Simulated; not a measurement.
# GeCl2 monolayer (1T): following an unstable mode, part 2 of 2

Aim: this structure of GeCl2 monolayer (1T) is to be tested for unstable modes, and one is followed downhill.

DFT LDA, scalar-relativistic, plane waves, PAW.

So far, highest frequency on the path or at a solved wavevector (cm⁻¹): step 2 (the dispersion) 268. Also lowest frequency on the path (cm⁻¹): step 2 -74.5.

### Step 6. Relaxing from the distorted cell

Starting from the lowest point found, all atoms and the cell are let go, so that strain and other modes of the same symmetry can join in.

Contents of input.yaml:

```yaml
crystal:
  lattice:
    - [-5.6856898185, -3.2826345472, 0.0]
    - [-5.6856898184, 3.2826345472, 0.0]
    - [0.0, 0.0, -29.2]
  atoms:
    - { symbol: Ge, position: [0.6666666667, 0.6666664418, 0.6590937351] }
    - { symbol: Ge, position: [0.3333333333, 0.3333333333, 0.6575342469] }
    - { symbol: Ge, position: [1.0, 1.0000002248, 0.6559748144] }
    - { symbol: Cl, position: [0.2946396995, 1.019346812, 0.6072784564] }
    - { symbol: Cl, position: [0.0193461102, 0.6860132144, 0.6072784612] }
    - { symbol: Cl, position: [0.6860127867, 0.2946406754, 0.6072784515] }
    - { symbol: Cl, position: [0.3720269672, 0.6473198448, 0.7077900368] }
    - { symbol: Cl, position: [-0.0193461102, 0.3720259913, 0.7077900417] }
    - { symbol: Cl, position: [0.6473205466, 0.9806534621, 0.707790032] }
  periodic: [true, true, false]
kpoints:
  mp_grid: { grid: [6, 6, 1] }
hamiltonian:
  xc: lda
scf:
  occupations: { method: fixed }
output:
  forces: true
  stress: true
  eigenvalues: true
relax:
  adjacent_minimum: "off"
  f_tol: 0.002
  max_steps: 120
  cell: { stress_2d_tol: 0.005 }
```

The run is started by

```console
$ dft run input.yaml --threads 8 --pin off --max-ram 14336MiB --backend cpu --events-out ev --progress --plain --runs-dir out
```

Numbers of over 12 decimals in the logs are rounded to 6 here.

What it wrote:

```text
[...]
Crystal: 9 atoms, lattice volume = 1089.980 Å³
Basis set: ecut = 420 eV, 21085 PW (Γ)
Bands: 51, of which v1, the nominal top of the filled ones, is band 42 counted from 1 (41 counted from 0)
Symmetry: 6 space group operations
[...]
k-points: 8 of 36
[...]
SCF iter   1: F=—  HF=-18917.962746 eV  |F-HF|=—  |Δ(HF+E_count)|=         —  Δρ=2.93e-3  dr2=1.54e-1  ethr=1.77e-3  ⟨swp⟩=6.1  Hψ=1581  notcnv=0  defer=51
[...]
SCF iter   7: F=-18917.917694 eV  HF=-18917.917694 eV  |F-HF|=1.52e-8  |Δ(HF+E_count)|=   8.89e-7  Δρ=2.10e-6  dr2=4.90e-8  ethr=1.19e-10  ⟨swp⟩=22.0  Hψ=2635  notcnv=0
SCF 1 converged in 7 iterations: F = -18917.917694 eV  dr2 = 4.90e-8
[...]
relax step   1: F+E_penalty+E_count = -18917.91769375 eV  Δ(F+E_penalty+E_count) = +0.000e0 eV  max|allowed force component| = 1.395e-1 eV/Å  Δτ_max = 0.0000 Å  P = +0.570 N/m  Ω = 1089.980 Å³  fix = [c, alpha, beta]  reactions: c +0.000 N/m  (7 SCF iters, dr2 threshold 1.00e-7 eV, accepted)
Crystal: 9 atoms, lattice volume = 1107.229 Å³
Basis set: ecut = 420 eV, 21601 PW (Γ)
[...]
iter 1 solved again at ethr=2.42e-5 eV; its pass at ethr=3.10e-3 eV (dr2=2.03e-2 eV) is discarded
[...]
SCF iter   6: F=-18917.953363 eV  HF=-18917.953363 eV  |F-HF|=1.12e-9  |Δ(HF+E_count)|=   2.91e-7  Δρ=2.17e-6  dr2=3.09e-8  ethr=1.07e-9  ⟨swp⟩=17.6  Hψ=2394  notcnv=0
SCF 2 converged in 6 iterations: F = -18917.953363 eV  dr2 = 3.09e-8
[...]
relax step   2: F+E_penalty+E_count = -18917.95336313 eV  Δ(F+E_penalty+E_count) = -3.567e-2 eV  max|allowed force component| = 6.702e-2 eV/Å  Δτ_max = 0.0555 Å  P = +0.165 N/m  Ω = 1107.229 Å³  energy of the carried Pulay correction = -2.342e-4 eV  fix = [c, alpha, beta]  reactions: c +0.000 N/m  (6 SCF iters, dr2 threshold 9.00e-7 eV, accepted)
Crystal: 9 atoms, lattice volume = 1128.686 Å³
Basis set: ecut = 420 eV, 21997 PW (Γ)
[...]
SCF iter   8: F=-18917.968639 eV  HF=-18917.968639 eV  |F-HF|=3.89e-10  |Δ(HF+E_count)|=   7.92e-9  Δρ=3.19e-7  dr2=1.15e-9  ethr=1.52e-11  ⟨swp⟩=1.9  Hψ=1148  notcnv=0
SCF 3 converged in 8 iterations: F = -18917.968639 eV  dr2 = 1.15e-9
relax step   3: F+E_penalty+E_count = -18917.96863892 eV  Δ(F+E_penalty+E_count) = -1.528e-2 eV  max|allowed force component| = 1.915e-1 eV/Å  Δτ_max = 0.1163 Å  P = +0.050 N/m  Ω = 1128.686 Å³  energy of the carried Pulay correction = -5.205e-4 eV  fix = [c, alpha, beta]  reactions: c +0.000 N/m  (8 SCF iters, dr2 threshold 2.81e-7 eV, accepted)
[...]
relax step   4: F+E_penalty+E_count = -18917.97530130 eV  Δ(F+E_penalty+E_count) = -6.662e-3 eV  max|allowed force component| = 1.064e-1 eV/Å  Δτ_max = 0.0248 Å  P = +0.024 N/m  Ω = 1135.967 Å³  energy of the carried Pulay correction = -6.164e-4 eV  fix = [c, alpha, beta]  reactions: c +0.000 N/m  (5 SCF iters, dr2 threshold 9.00e-7 eV, accepted)
[...]
relax step   5: F+E_penalty+E_count = -18917.98318956 eV  Δ(F+E_penalty+E_count) = -7.888e-3 eV  max|allowed force component| = 2.798e-2 eV/Å  Δτ_max = 0.0274 Å  P = -0.016 N/m  Ω = 1145.499 Å³  energy of the carried Pulay correction = -7.410e-4 eV  fix = [c, alpha, beta]  reactions: c -0.000 N/m  (6 SCF iters, dr2 threshold 7.07e-7 eV, accepted)
[...]
relax step   6: F+E_penalty+E_count = -18917.98359760 eV  Δ(F+E_penalty+E_count) = -4.080e-4 eV  max|allowed force component| = 2.686e-2 eV/Å  Δτ_max = 0.0226 Å  P = +0.002 N/m  Ω = 1148.655 Å³  energy of the carried Pulay correction = -7.821e-4 eV  fix = [c, alpha, beta]  reactions: c +0.000 N/m  (6 SCF iters, dr2 threshold 4.89e-8 eV, accepted)
[...]
relax step   7: F+E_penalty+E_count = -18917.98404095 eV  Δ(F+E_penalty+E_count) = -4.433e-4 eV  max|allowed force component| = 2.766e-3 eV/Å  Δτ_max = 0.0070 Å  P = +0.002 N/m  Ω = 1148.655 Å³  energy of the carried Pulay correction = -7.821e-4 eV  fix = [c, alpha, beta]  reactions: c +0.000 N/m  (6 SCF iters, dr2 threshold 4.51e-8 eV, accepted)
[...]
relax step   8: F+E_penalty+E_count = -18917.98404571 eV  Δ(F+E_penalty+E_count) = -4.761e-6 eV  max|allowed force component| = 6.067e-5 eV/Å  Δτ_max = 0.0007 Å  P = -0.000 N/m  Ω = 1148.558 Å³  energy of the carried Pulay correction = -7.808e-4 eV  fix = [c, alpha, beta]  reactions: c -0.000 N/m  (5 SCF iters, dr2 threshold 4.78e-10 eV, accepted)
[...]
SCF iter   9: F=-18917.984905 eV  HF=-18917.984905 eV  |F-HF|=1.78e-10  |Δ(HF+E_count)|=  1.02e-10  Δρ=4.04e-9  dr2=1.93e-13  ethr=1.00e-12  ⟨swp⟩=21.9  Hψ=2809  notcnv=0
SCF 9 converged in 9 iterations: F = -18917.984905 eV  dr2 = 1.93e-13
relax step   9: F+E_penalty+E_count = -18917.98490468 eV  Δ(F+E_penalty+E_count) = -8.590e-4 eV  max|allowed force component| = 1.422e-4 eV/Å  Δτ_max = 0.0000 Å  P = +0.002 N/m  Ω = 1148.558 Å³  fix = [c, alpha, beta]  reactions: c +0.000 N/m  stress off target by 1.63e-3 N/m on what of the cell is left free  SCF on the basis re-selected at this cell (its energy is not comparable with the rows above)  (9 SCF iters)
basis re-selected at this cell: Δ(F+E_penalty+E_count) = -8.590e-4 eV, ΔP = +0.002 N/m vs the last step (what re-selecting the basis moved, of the pressure what is left beyond the Pulay correction that the steps carried, after the strain that the cell walked since its last selection, with what the two solves' SCF thresholds leave and, on support functions, any second-order correction that the steps lacked; it is no measure of the basis error at this ecutwfc). The dense FFT grid was sized anew with the basis: this SCF ran on 48×48×200 points, the steps before it on 45×45×200, so part of this shift can come from that change (see relax.cell in the input reference). [rest of the remark cut]
SCF converged after 9 iterations
Free energy (F): -18917.984905 eV
[...]
Internal energy: -18917.984905 eV  (E = F + TS)
E sigma→0 (E₀):  -18917.984905 eV
Fermi energy:    -6.906500 eV
[...]
--- Forces (eV/Å), atoms counted from 1 ---
  atom   1  Ge    -0.00000000    -0.00000000    -0.00014223
  atom   2  Ge     0.00000000     0.00000000     0.00000000
  atom   3  Ge     0.00000000     0.00000000     0.00014223
  atom   4  Cl     0.00003696    -0.00002739    -0.00009451
  atom   5  Cl     0.00000524     0.00004571    -0.00009451
  atom   6  Cl    -0.00004220    -0.00001831    -0.00009451
  atom   7  Cl    -0.00003696     0.00002739     0.00009451
  atom   8  Cl     0.00004220     0.00001831     0.00009451
  atom   9  Cl    -0.00000524    -0.00004571     0.00009451
  max |Σ_I F_I| component: 4.61e-18 eV/Å
--- 2D stress c σ (N/m, compression-positive) ---
        0.001629       0.000000      -0.000000
       -0.000000       0.001629      -0.000000
       -0.000000      -0.000000       0.000000
  P = ½ c Tr σ = 0.0016 N/m
--- Band table (eV; the first three rows and the last of 8) ---
  k-point 0: bands = [... 38 lower, -8.6270, -7.6629, -7.1572, -6.9530, -4.2537, -2.8219, -2.8219, -2.2689, ... 5 higher]
  k-point 1: bands = [... 38 lower, -8.5693, -7.3818, -7.2018, -7.0114, -3.9907, -2.9440, -2.7332, -2.3941, ... 5 higher]
  k-point 2: bands = [... 38 lower, -8.5119, -7.4375, -7.1871, -6.9805, -3.4880, -3.0049, -2.7914, -2.6546, ... 5 higher]
  k-point 7: bands = [... 38 lower, -8.6038, -7.4097, -7.4097, -7.0515, -3.4580, -3.2002, -3.2002, -2.2634, ... 5 higher]
--- Relaxed structure (8 steps of the walk, 8 accepted, 1 SCFs on fresh bases) ---
  F+E_penalty+E_count = -18917.98490468 eV   max|allowed force component| = 1.422e-4 eV/Å   (the final SCF, on the basis selected at the relaxed cell)
  cell:  # Å, volume = 1148.5582 Å³
    - [-5.836472, -3.369689, 0]
    - [-5.836472, 3.369689, 0]
    - [0, 0, -29.2]
  atoms:
    - { symbol: Ge, position: [0.666667, 0.666667, 0.656264] }
    - { symbol: Ge, position: [0.333333, 0.333333, 0.657534] }
    - { symbol: Ge, position: [1.0, 1.0, 0.658804] }
    - { symbol: Cl, position: [0.267672, 1.040623, 0.609355] }
    - { symbol: Cl, position: [0.040623, 0.691705, 0.609355] }
    - { symbol: Cl, position: [0.691705, 0.267672, 0.609355] }
    - { symbol: Cl, position: [0.398994, 0.626044, 0.705713] }
    - { symbol: Cl, position: [-0.025038, 0.398994, 0.705713] }
    - { symbol: Cl, position: [0.626044, 0.974962, 0.705713] }
```

Run time: 33 s. Hardware: 8 threads of Arm Neoverse V2, shared host; peak memory 2.6 GiB.

Relaxation path:

```
step  energy less that of the first step (eV)  largest force component (eV/Å)  volume (Å³)
   1                                   0.0000                          0.1395      1089.98
   2                                  -0.0357                          0.0670      1107.23
   3                                  -0.0509                          0.1915      1128.69
   4                                  -0.0576                          0.1064      1135.97
   5                                  -0.0655                          0.0280      1145.50
   6                                  -0.0659                          0.0269      1148.65
   7                                  -0.0663                          0.0028      1148.66
   8                                  -0.0664                          0.0001      1148.56
  9*                                  -0.0672                          0.0001      1148.56
```

Relaxation steps marked * repeat the geometry before them on a plane-wave basis chosen anew for their cell, so energy and pressure can jump there.

Forces are held to the 6 operations that the run works with; a distortion that breaks them can't arise in this run.

```
cell as run  before  after  change
      a (Å)   6.565  6.739  +2.7 %
      b (Å)   6.565  6.739  +2.7 %
```

The atoms that moved most (Å, along periodic axes as changes of fractional coordinates times the final cell, across vacuum about the mean position):

```
atom      dx      dy      dz  length
 Cl5  -0.157  -0.053  -0.061   0.177
 Cl9   0.157   0.053   0.061   0.177
 Cl6   0.124  -0.110  -0.061   0.177
 Cl8  -0.124   0.110   0.061   0.177
 Cl4   0.033   0.163  -0.061   0.177
 Cl7  -0.033  -0.163   0.061   0.177
 Ge1   0.000   0.000   0.083   0.083
 Ge3   0.000   0.000  -0.083   0.083
```

This step gave:

- gap on the k-mesh: 2.653 eV
- area per atom: 4.37 Å²

The distorted start has space group P-3; the relaxation ends in P-3.

### Step 7. The new phase in its own primitive cell

The relaxed structure is symmetrised, reduced to its primitive cell and relaxed tightly, as its phonons need.

Contents of input.yaml:

```yaml
crystal:
  lattice:
    - [-5.8364718495, -3.3696885934, 0.0]
    - [-5.8364718495, 3.3696885935, 0.0]
    - [0.0, 0.0, -29.2]
  atoms:
    - { symbol: Ge, position: [0.6666666667, 0.6666666667, 0.6562641865] }
    - { symbol: Ge, position: [0.3333333333, 0.3333333333, 0.6575342529] }
    - { symbol: Ge, position: [1.0, 1.0, 0.6588043193] }
    - { symbol: Cl, position: [0.2676723235, 1.0406229496, 0.6093553183] }
    - { symbol: Cl, position: [0.0406229496, 0.6917047269, 0.6093553183] }
    - { symbol: Cl, position: [0.6917047269, 0.2676723235, 0.6093553183] }
    - { symbol: Cl, position: [0.3989943431, 0.6260437171, 0.7057131875] }
    - { symbol: Cl, position: [-0.0250380602, 0.3989943431, 0.7057131875] }
    - { symbol: Cl, position: [0.6260437171, 0.9749619398, 0.7057131875] }
  periodic: [true, true, false]
kpoints:
  mp_grid: { grid: [6, 6, 1] }
hamiltonian:
  xc: lda
scf:
  occupations: { method: fixed }
output:
  forces: true
  stress: true
  eigenvalues: true
relax:
  adjacent_minimum: "off"
  f_tol: 0.001
  max_steps: 60
  cell: { stress_2d_tol: 0.002 }
```

What it wrote:

```text
[...]
Crystal: 9 atoms, lattice volume = 1148.558 Å³
Basis set: ecut = 420 eV, 22501 PW (Γ)
Bands: 51, of which v1, the nominal top of the filled ones, is band 42 counted from 1 (41 counted from 0)
Symmetry: 6 space group operations
[...]
k-points: 8 of 36
[...]
- { symbol: Ge, position: [0.333333, 0.333333, 0.657534] }
    - { symbol: Ge, position: [1.000000, 1.0, 0.658804] }
    - { symbol: Cl, position: [0.267672, 1.040623, 0.609355] }
    - { symbol: Cl, position: [0.040623, 0.691705, 0.609355] }
    - { symbol: Cl, position: [0.691705, 0.267672, 0.609355] }
    - { symbol: Cl, position: [0.398994, 0.626044, 0.705713] }
    - { symbol: Cl, position: [-0.025038, 0.398994, 0.705713] }
    - { symbol: Cl, position: [0.626044, 0.974962, 0.705713] }
[key lines of the parts left out:]
SCF converged after 9 iterations
Free energy (F): -18917.984905 eV
Fermi energy:    -6.906499 eV
P = ½ c Tr σ = 0.0016 N/m
```

The job ended after 9.5 s (8 threads; peak memory 2.5 GiB).

Little changed from the start: no atom moved by 0.005 Å and no cell edge by 0.1 %.

This step gave:

| Item | Value |
| --- | --- |
| direct gap on mesh | 2.699 eV |

The largest force component left is 0.14 meV/Å, within the tolerances set.

### Step 8. The phases reached

The phases reached along the modes that were followed are set side by side.

Energies are those of the first relaxation, on the mesh of the frozen mode; space group, volume and gap are those of the last relaxation. Phases, by row:

```
                 mode frozen in  space group  energy from parent (meV/atom)  volume (Å³/atom)  gap on mesh (eV)  lowest zone-centre optical mode (cm⁻¹)  largest shift (Å)
                         parent        P-3m1                              0             121.1             2.483                                       –                  –
q = (0.333, 0.333, 0), 74i cm⁻¹          P-3                         -13.26             127.6             2.653                                       –              0.392
```

### Step 9. Results

| Item | Value |
| --- | --- |
| unstable mode of the parent | q = (0.333, 0.333, 0), 74i cm⁻¹ |
| depth at the lowest point sampled | 5.79 meV/atom |
| largest atomic shift at that point | 0.22 Å |
| space group reached (within 0.01 Å) | P-3 |
| energy gained over the parent (first relaxation, on the mesh of the frozen mode) | 13.3 meV/atom |
| area per atom, phase reached | 4.37 Å² |
| gap on the k-mesh, phase reached | 2.65 eV |

Along this mode the structure falls into P-3, 13.3 meV/atom below the parent. At the parent's cell the well is 5.79 meV/atom deep on the steps tried, with its lowest point at a shift of 0.22 Å. Relaxing atoms and cell changes the gain by +7.47 meV/atom against the lowest step (energies at zero smearing). The modes of the phase reached were not computed on this path. Each path keeps the symmetry of its pattern, so a lower phase may lie along a pattern not tried. In a sheet or slab the interpolated bending branch near Γ is rough, since the rotational sum rule isn't imposed. The starting cell was built on a prototype and not taken from a measurement.

[Logs are printed without paths, hosts, clocks, repeated set-up lines and the standing remarks that a program may print on its own settings, such as how far it seeks lower states.]

[Hosts, paths, dates, database ids (printed as entryN), source tags and the programs' standing remarks are cut or masked in the printed files.]
